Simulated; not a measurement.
## Al(111) slab, 3 layers: phonon inputs changed

Which inputs matter for the phonons of Al(111) slab, 3 layers, and which break the run?

Main program and level: unnamed code; DFT PBEsol, scalar-relativistic, plane waves, PAW; PAW set soft_1.

## (1) Set-up

The cell holds 3 atoms: 3 Al. Cell: a = 2.789 Å, b = 2.789 Å, c = 33.130 Å, α = 90.0°, β = 90.0°, γ = 120.0°. It derives from Al. Vacuum lies along c.

## (2) Linear response at the zone centre

The cell comes from relaxations at this level that are not shown. The zone centre comes first: it holds the modes that light can see, as far as symmetry allows. No field response is asked, since the mesh shows no gap.

File input.yaml:

```yaml
crystal:
  lattice:
    - [2.7891264669, 2.8185e-06, 0.0]
    - [-1.3945656743, 2.4154529654, 0.0]
    - [0.0, 0.0, 33.1300117784]
  atoms:
    - { symbol: Al, position: [0.0, 0.0, 0.196121002] }
    - { symbol: Al, position: [0.3333333333, 0.6666666667, 0.266601022] }
    - { symbol: Al, position: [0.6666666667, 0.3333333333, 0.337081042] }
  periodic: [true, true, false]
kpoints:
  mp_grid: { grid: [18, 18, 1] }
hamiltonian:
  xc: pbesol
  pseudopotentials: { kind: paw, paw: { folder: soft_1 }, xc_functional: pbe }
scf:
  occupations: { method: methfessel_paxton, width: 0.2 }
output:
  eigenvalues: true
phonons:
  method: dfpt
```

Launch:

```console
$ dft run input.yaml --threads 4 --pin off --max-ram 16384MiB --backend cpu --events-out ev --progress --plain --runs-dir out
```

Numbers of over 12 decimals in the logs are rounded to 6 here.

The log of the run:

```text
Warning: crystal.symmetry: narrowed to the stabiliser of the run's FFT grids — unitary ops 12 → 6. A phonons.method: dfpt run fills in the rows of the dynamical matrix that it does not solve by its symmetry operations, which is exact only for operations that map its FFT grids onto themselves: filled in by any other, the frequencies could depend on the order in which like atoms are typed, or, by more than the grids' own error, on where the crystal sits among the grids' points. Excluded: 6 operations. The run can therefore solve more perturbations, solve them on more k-points, or both, and cost more. [rest of the remark cut]
Engine: dft, aarch64-unknown-linux-gnu
Pseudopotentials: kind: paw
Pseudopotential: Al, paw, valence charge 3, recommended cutoff 420 eV (normal), soft_1/Al.paw
Functional definition: PBEsol
  exchange = pbesol_x
  correlation = pbesol_c
Crystal: 3 atoms, lattice volume = 223.197 Å³
Basis set: ecut = 420 eV, 4407 PW (Γ), exchange–correlation on 40×40×450 points (8 copies of the dense FFT grid, shifted against one another)
Bands: 9, of which v1, the nominal top of the filled ones, is band 5 counted from 1 (4 counted from 0)
Symmetry: 12 space group operations
k-points: 91 of 324 (irreducible under 2 space group operations, time reversal used)
Non-local potential: Al, projectors of the file, l = 0: 2, l = 1: 2, l = 2: 1
PAW form: soft (Blöchl's): semilocal exchange-correlation on the pseudo side does not see the compensation charge
PAW frozen core: Al, regenerated for the run's functional, and the local potential with it (the file was generated under x = pbe(κ = 0.804, μ = 0.219515), c = pbe(β = 0.066725))
PAW one-centre angular grid: Al, 110 points (default); XC on 64 Gauss nodes
Initial density: superposition of atomic densities (neutral atoms: chi_scale 0, normalization atom)
Initial wavefunctions: pseudopotential atomic-orbital guess
Functional: x = pbesol(κ = 0.804, μ = 0.123457), c = pbesol(β = 0.046)
SCF iter   1: F=—  HF=-1573.504698 eV  |F-HF|=—  |Δ(HF+E_count)|=         —  Δρ=1.50e-2  dr2=3.46e0  ethr=3.10e-3  ⟨swp⟩=12.0  Hψ=10862  notcnv=0
preconditioner: auto → LDOS  [metal: Δε(μ)=0.040 eV  Ē_g=7.683 eV  σ=0.200 eV  W_gap=0.17  n_scr=16 (ndim 8)  ℏωp=7.5 eV  f_vac=0.676  D(μ)=1.94/eV (n_scr^D=12)  β→1.0]
SCF iter   2: F=—  HF=-1572.891488 eV  |F-HF|=—  |Δ(HF+E_count)|=   6.13e-1  S|Δr|=    0.00e0  Δρ=7.72e-3  dr2=4.25e-1  ethr=3.10e-3  ⟨swp⟩=3.8  Hψ=2496  notcnv=0  defer=25
SCF iter   3: F=—  HF=-1572.852456 eV  |F-HF|=—  |Δ(HF+E_count)|=   3.90e-2  S|Δr|=    0.00e0  Δρ=1.20e-3  dr2=3.21e-2  ethr=3.10e-3  ⟨swp⟩=3.8  Hψ=2041  notcnv=0  defer=22
SCF iter   4: F=—  HF=-1572.847210 eV  |F-HF|=—  |Δ(HF+E_count)|=   5.25e-3  S|Δr|=    0.00e0  Δρ=1.76e-4  dr2=5.59e-4  ethr=3.57e-4  ⟨swp⟩=2.2  Hψ=1608  notcnv=0  defer=15
SCF iter   5: F=—  HF=-1572.847259 eV  |F-HF|=—  |Δ(HF+E_count)|=   4.91e-5  S|Δr|=    0.00e0  Δρ=3.58e-5  dr2=3.49e-6  ethr=6.21e-6  ⟨swp⟩=3.2  Hψ=1532  notcnv=0  defer=15
SCF iter   6: F=—  HF=-1572.847262 eV  |F-HF|=—  |Δ(HF+E_count)|=   2.96e-6  S|Δr|=    0.00e0  Δρ=7.05e-6  dr2=4.11e-7  ethr=3.88e-8  ⟨swp⟩=3.4  Hψ=1701  notcnv=0  defer=15
SCF iter   7: F=—  HF=-1572.847259 eV  |F-HF|=—  |Δ(HF+E_count)|=   3.17e-6  S|Δr|=    0.00e0  Δρ=1.04e-6  dr2=1.31e-8  ethr=4.56e-9  ⟨swp⟩=2.7  Hψ=1341  notcnv=0  defer=15
SCF iter   8: F=—  HF=-1572.847259 eV  |F-HF|=—  |Δ(HF+E_count)|=   2.12e-8  S|Δr|=    0.00e0  Δρ=2.13e-7  dr2=3.03e-10  ethr=1.46e-10  ⟨swp⟩=2.7  Hψ=1408  notcnv=0  defer=15
SCF iter   9: F=-1572.847259 eV  HF=-1572.847259 eV  |F-HF|=9.53e-11  |Δ(HF+E_count)|=   1.51e-9  S|Δr|=    0.00e0  Δρ=2.09e-8  dr2=1.65e-12  ethr=1.00e-12  ⟨swp⟩=13.3  Hψ=9067  notcnv=0
SCF 1 converged in 9 iterations: F = -1572.847259 eV  dr2 = 1.65e-12
  greatest PAW one-centre occupation: 0.465 electrons in one spin orbital (limit 2), on the Al atom at site 2 (counted from 0), in its partial waves of l = 0
DFPT response loops at Γ: preconditioner auto → none (partly filled bands, converged f_vac=0.695); β = 0.50; Broyden in place of MSR1
SCF converged after 9 iterations
Stability not checked: this state was not tested for a lower state beside it, because cold or Methfessel-Paxton smearing, or corrected tetrahedra, fill the levels in a way that the test cannot read (fill_not_monotonic; see scf.lower_state_search)
Free energy (F): -1572.847259 eV
Harris-Foulkes:  -1572.847259 eV  (|F-HF|=9.53e-11)
Internal energy: -1572.850164 eV  (E = F + TS)
E sigma→0 (E₀):  -1572.847985 eV
Entropy (-TS):   0.002905 eV (0.968 meV/atom)
Fermi energy:    -3.767635 eV
--- Per-component energies (eV) ---
  E_band       = -72.875893
  E_kinetic    = 66.279941
  E_local      = -6467.716447  (includes V_loc(G=0)·N_el)
  E_nonlocal   = 30.822817
  E_hartree    = 3197.307182
  E_xc         = -111.002423
  E_vxc        = -86.405005  (∫ρ·V_xc dr)
  E_paw        = -1370.260251  (= ΣΔE_a)
  E_vpaw       = -10.471592  (= ΣTr[D̂ρ^β])
  E_aug_tail   = -0.000009  (compensation charges beyond the density's cutoff)
  E_ewald      = 3081.661608
  E_core_change = 0.057417  (= ΣΔE_core)
  E_smearing   = 0.002905  (= −TS)
  E_closure    = 0.000000  (closes the sum)
  Σ components = -1572.847259   (vs F -1572.847259, Δ=0.00e0)
--- Band table (eV; the first three rows and the last of 91) ---
  k-point 0: bands = ["-14.7302", "-13.0440", "-10.4222", "-7.2605", "-3.7510", "-1.0937 (-1.0940°)", "-0.1007 (-0.1380°)", "0.4062", "0.9398"]
  k-point 1: bands = ["-14.6523", "-12.9666", "-10.3450", "-7.1870", "-3.6777", "-1.0185 (-1.0188°)", "-0.0225 (-0.0595°)", "0.4839", "1.0179"]
  k-point 2: bands = ["-14.4187", "-12.7349", "-10.1141", "-6.9668", "-3.4591", "-0.7950 (-0.7952°)", "0.2115 (0.1754°)", "0.7158", "1.2512"]
  k-point 90: bands = ["-10.0607", "-8.4238", "-5.9803", "-4.6652", "-3.4919", "-3.0691", "-2.6670", "-1.6825", "-0.2707"]
  ° read free of the cell's end (the report's vacuum.weakly_bound_levels)
--- Phonons (Γ-DFPT): 6 representative perturbations + reference, on 91 of 324 k-points (Σ response iterations 18) ---
  ASR residual: 3.166e-5 → 0.000e0 eV/Å²; symmetrization residual: 1.008e-5 eV/Å²
  The last average, over the group as it would stand without the narrowing to the FFT grids, took up to 1.553e-6 eV/Å² of the zone centre's force constants
  ASR residual per site (eV/Å²): 2.27e-5 7.20e-6 3.17e-5
  Γ frequencies (cm⁻¹): 0.00 0.00 0.00 78.67 78.67 122.95 122.95 166.08 308.90
  non-analytic LO–TO correction: not included (Born effective charges unavailable; polar crystals: no LO–TO splitting at Γ)
```

Elapsed: 34 s, on 4 threads of Arm Neoverse V1, shared host; peak memory 0.94 GiB.

Numbers from this step:

```yaml
gap_on_the_k_mesh: 0 eV
sum_rule_residual_before_enforcement: 3.17e-5 eV/Å²
point_group: -3m
area_per_atom: 2.246 Å²
highest_optical_mode_at_the_zone_centre_no_lo_to_term: 308.9 cm⁻¹
lowest_optical_zone_centre_mode: 78.67 cm⁻¹
```

Patterns of degenerate modes are one choice out of their space. Modes at Γ:

| mode | frequency (cm⁻¹) | symmetry |
| --- | --- | --- |
| 1 | 0.0 | acoustic |
| 2 | 0.0 | acoustic |
| 3 | 0.0 | acoustic |
| 4 | 78.7 | Eg |
| 5 | 78.7 | Eg |
| 6 | 123.0 | Eu |
| 7 | 123.0 | Eu |
| 8 | 166.1 | A1g |
| 9 | 308.9 | A2u |

Displacements in mode 4 (78.7 cm⁻¹), the largest set to 1:
```
Al1 -0.10 -1.00  0.00
Al2  0.00  0.00  0.00
Al3  0.10  1.00  0.00
```

Displacements in mode 6 (123.0 cm⁻¹), the largest set to 1:
```
Al1  0.01 -0.50  0.00
Al2 -0.03  1.00  0.00
Al3  0.01 -0.50  0.00
```

Before it was imposed, the acoustic sum rule was missed by 3.2e-5 eV/Å². Small misses are needed for a sound result but don't prove that mesh and cutoff are converged. The lowest optical mode is real, 78.7 cm⁻¹.

## (3) Response at finite wavevector

Stability and thermal properties need the whole zone. Linear response on a 6×6×1 q mesh gives force constants as far as a supercell of that size would.

Edit input.yaml of step 2 so:

```diff
@@ -21 +21,10 @@
   method: dfpt
+  qmesh: [6, 6, 1]
+  temperatures: { t_max: 1000, t_step: 50 }
+  qpath:
+    path:
+      - [0.0, 0.0, 0.0]
+      - [0.5, 0.0, 0.0]
+      - [0.33333333, 0.33333333, 0.0]
+      - [0.0, 0.0, 0.0]
+    npoints: 10
```

The log of the run:

```text
[...]
Crystal: 3 atoms, lattice volume = 223.197 Å³
Basis set: ecut = 420 eV, 4407 PW (Γ), exchange–correlation on 40×40×450 points (8 copies of the dense FFT grid, shifted against one another)
Bands: 9, of which v1, the nominal top of the filled ones, is band 5 counted from 1 (4 counted from 0)
Symmetry: 12 space group operations
k-points: 37 of 324 (irreducible under 6 space group operations, time reversal used)
[...]
SCF iter   1: F=—  HF=-1573.504654 eV  |F-HF|=—  |Δ(HF+E_count)|=         —  Δρ=1.50e-2  dr2=3.46e0  ethr=3.10e-3  ⟨swp⟩=12.1  Hψ=4430  notcnv=0
[...]
SCF iter   9: F=-1572.847259 eV  HF=-1572.847259 eV  |F-HF|=2.41e-11  |Δ(HF+E_count)|=  9.59e-10  S|Δr|=    0.00e0  Δρ=2.41e-8  dr2=6.69e-12  ethr=1.00e-12  ⟨swp⟩=13.5  Hψ=3651  notcnv=0
SCF 1 converged in 9 iterations: F = -1572.847259 eV  dr2 = 6.69e-12
[...]
phonons: the bands overlap, so this run is a metal and interpolates without the dipole-dipole term. If the crystal is really an insulator or semiconductor, its LO-TO splitting is missing
NSCF: frozen V_eff on 37 k-points
[...]
DFPT response loops at q = (0, 0, 0) (fractional): preconditioner auto → none (partly filled bands, converged f_vac=0.695); β = 0.50; Broyden in place of MSR1
[...]
SCF converged after 9 iterations
[...]
Free energy (F): -1572.847259 eV
[...]
Internal energy: -1572.850164 eV  (E = F + TS)
E sigma→0 (E₀):  -1572.847985 eV
Entropy (-TS):   0.002905 eV (0.968 meV/atom)
Fermi energy:    -3.767635 eV
[...]
--- Band table (eV; the first three rows and the last of 37) ---
[...]
° read free of the cell's end (the report's vacuum.weakly_bound_levels)
--- Phonons (Γ-DFPT): 6 representative perturbations + reference (Σ response iterations 18) ---
  ASR residual: 2.167e-5 → 0.000e0 eV/Å²; symmetrization residual: 2.674e-6 eV/Å²
[...]
ASR residual per site (eV/Å²): 1.97e-5 4.80e-6 2.17e-5
  Γ frequencies (cm⁻¹): 0.00 0.00 0.00 78.67 78.67 122.95 122.95 166.08 308.90
--- Phonons (arbitrary-q DFPT): 7 irreducible q on the 6×6×1 mesh ---
  q = [0.0000, 0.0000, 0.0000] (star 1, of the zone-centre solve; hermiticity 4.24e-7, symmetrization 2.12e-7, taken by the last average 2.01e-7): -0.00 -0.00 -0.00 78.67 78.67 122.95 122.95 166.08 308.90
  q = [0.0000, 0.1667, 0.0000] (star 6, 9 solved perturbations in 2457 linear systems a pass and spin channel, the states on 324 of 324 k-point pairs; hermiticity 1.15e-7, symmetrization 2.57e-7, taken by the last average 2.93e-7): 49.72 76.68 113.10 145.71 152.65 170.01 174.41 210.48 293.34
[...]
q = [0.1667, 0.3333, 0.0000] (star 12, 9 solved perturbations on 324 of 324 k-point pairs: no pair is spared here; hermiticity 3.54e-8, symmetrization 0.00e0, taken by the last average 7.06e-8): 144.49 169.31 203.09 205.96 220.27 240.21 300.17 305.01 321.33
[...]
sum rule: each row above includes the acoustic sum rule's correction from the zone centre's row sums; it moved no ω² by more than (0.47 cm⁻¹)²
  mesh force constants: q→R imaginary residual 1.40e-18; ASR residual 2.167e-5 → 0.000e0 eV/Å²; symmetrization residual 6.217e-15 eV/Å²
  interpolated dispersion: 31 rows × 9 modes
  density of states and harmonic sums: on the 30×30×1 q-mesh, interpolated from the force constants of a 6×6×1 supercell (no non-analytic term)
  largest difference from the sums on the solved wave vectors: F 1.78e-2 eV, S 2.30e-5 and C_V 5.17e-6 eV/K
  zero-point energy: 0.116081 eV/cell   skipped modes (ω ≤ 0): 6, of them read as no rigid motion or as one in doubt: 3 (2.000e-2 modes/cell left out, lowest -8.84 cm⁻¹)   left out of the sums: 2.59e-3 of the cell's modes: C_V's classical limit lies that fraction below 3 k_B per atom; for a crystal, a wire or a layer, F and S can be off by more, and a phonons.interpolated_qmesh denser along its periods is the remedy for the sampling
```

The job ended after 8 min (4 threads; peak memory 1.6 GiB).

This step gave:

| Property | Result |
| --- | --- |
| sum-rule residual before enforcement | 2.17e-5 eV/Å² |
| lowest frequency on the path | -9.565 cm⁻¹ |
| highest frequency on the path or at a solved wavevector | 342.3 cm⁻¹ |
| lowest mode on the q mesh (acoustic modes at Γ apart) | 49.72 cm⁻¹ |

Frequencies (cm⁻¹) solved at each irreducible wavevector; negative means imaginary. Frequencies by wavevector, by row:

| q in reciprocal lattice units | star | mode 1 | mode 2 | mode 3 | mode 4 | mode 5 | mode 6 | mode 7 | mode 8 | mode 9 |
| --- | --- | --- | --- | --- | --- | --- | --- | --- | --- | --- |
| 0 0 0 | 1 | 0 | 0 | 0 | 78.7 | 78.7 | 123 | 123 | 166.1 | 308.9 |
| 0 0.1667 0 | 6 | 49.7 | 76.7 | 113.1 | 145.7 | 152.7 | 170 | 174.4 | 210.5 | 293.3 |
| 0 0.3333 0 | 6 | 113.3 | 140.2 | 154.5 | 164.9 | 185.6 | 240.8 | 281.2 | 296 | 300.2 |
| 0 -0.5 0 | 3 | 151.9 | 160.9 | 175.9 | 184.2 | 208.5 | 222.9 | 326.5 | 327.8 | 342.3 |
| 0.1667 0.1667 0 | 6 | 97.1 | 154.6 | 157.8 | 166.6 | 186.2 | 227.8 | 254.4 | 270.3 | 284.4 |
| 0.1667 0.3333 0 | 12 | 144.5 | 169.3 | 203.1 | 206 | 220.3 | 240.2 | 300.2 | 305 | 321.3 |
| 0.3333 0.3333 0 | 2 | 171.2 | 171.2 | 201.9 | 264.8 | 264.8 | 284 | 284.4 | 300.7 | 300.7 |

Symmetry leaves 7 wavevectors to solve. The lowest mode among them, the acoustic zeros apart, lies at q = (0, 0.167, 0) and is real, 49.7 cm⁻¹. Between them the interpolated path dips to 10i cm⁻¹.

## (4) Test: SCF threshold 1e-05 eV

The change under test: SCF threshold 1e-05 eV. Left out, the threshold of a response run is 1e-10 eV or tighter, since second derivatives need a tighter ground state than energies do; the typed value is looser. Against the base run the input also has a 2×2×1 q mesh and a cap on SCF iterations.

Edit input.yaml of step 3 so:

```diff
@@ -17,2 +17,4 @@
   occupations: { method: methfessel_paxton, width: 0.2 }
+  max_iter: 70
+  convergence: { dr2_threshold: 1.0e-05 }
 output:
@@ -21,3 +23,3 @@
   method: dfpt
-  qmesh: [6, 6, 1]
+  qmesh: [2, 2, 1]
   temperatures: { t_max: 1000, t_step: 50 }
```

The log of the run:

```text
[...]
Crystal: 3 atoms, lattice volume = 223.197 Å³
Basis set: ecut = 420 eV, 4407 PW (Γ), exchange–correlation on 40×40×450 points (8 copies of the dense FFT grid, shifted against one another)
Bands: 9, of which v1, the nominal top of the filled ones, is band 5 counted from 1 (4 counted from 0)
Symmetry: 12 space group operations
k-points: 37 of 324 (irreducible under 6 space group operations, time reversal used)
[...]
SCF iter   1: F=—  HF=-1573.504654 eV  |F-HF|=—  |Δ(HF+E_count)|=         —  Δρ=1.50e-2  dr2=3.46e0  ethr=3.10e-3  ⟨swp⟩=12.1  Hψ=4430  notcnv=0
[...]
SCF iter   7: F=-1572.847259 eV  HF=-1572.847259 eV  |F-HF|=1.18e-8  |Δ(HF+E_count)|=   1.96e-7  S|Δr|=    0.00e0  Δρ=1.08e-6  dr2=1.87e-8  ethr=4.29e-9  ⟨swp⟩=12.3  Hψ=2967  notcnv=0
SCF 1 converged in 7 iterations: F = -1572.847259 eV  dr2 = 1.87e-8
[...]
SCF converged after 7 iterations
[...]
an eigenvalue changed by more than its tolerance at an iteration that met the thresholds in force, so the SCF went on 1 time: the last check found none over its tolerance
Free energy (F): -1572.847259 eV
[...]
Internal energy: -1572.850165 eV  (E = F + TS)
E sigma→0 (E₀):  -1572.847985 eV
Entropy (-TS):   0.002906 eV (0.969 meV/atom)
Fermi energy:    -3.768080 eV
[...]
--- Band table (eV; the first three rows and the last of 37) ---
[...]
° read free of the cell's end (the report's vacuum.weakly_bound_levels)
[...]
ASR residual: 1.483e-4 → 0.000e0 eV/Å²; symmetrization residual: 1.576e-6 eV/Å²
[...]
ASR residual per site (eV/Å²): 8.71e-5 1.48e-4 8.58e-5
  Γ frequencies (cm⁻¹): 0.00 0.00 0.00 78.67 78.67 122.95 122.95 166.08 308.90
--- Phonons (arbitrary-q DFPT): 2 irreducible q on the 2×2×1 mesh ---
[...]
interpolated dispersion: 31 rows × 9 modes
[...]
zero-point energy: 0.117281 eV/cell   skipped modes (ω ≤ 0): 3   left out of the sums: 4.93e-4 of the cell's modes: C_V's classical limit lies that fraction below 3 k_B per atom; for a crystal, a wire or a layer, F and S can be off by more, and a phonons.interpolated_qmesh denser along its periods is the remedy for the sampling
```

Wall time 87 s (4 threads); peak memory 1.1 GiB.

Numbers from this step:

```yaml
sum_rule_residual_before_enforcement: 1.48e-4 eV/Å²
lowest_frequency_on_the_path: 0 cm⁻¹
mean_frequency: 210.3 cm⁻¹
lowest_mode_on_the_q_mesh_acoustic_modes_at_gamma_apart: 78.67 cm⁻¹
```

(Continued in part 2 of 2.)

[Logs are printed without paths, hosts, clocks, repeated set-up lines and the standing remarks that a program may print on its own settings, such as how far it seeks lower states.]

[Hosts, paths, dates, database ids (printed as entryN), source tags and the programs' standing remarks are cut or masked in the printed files.]
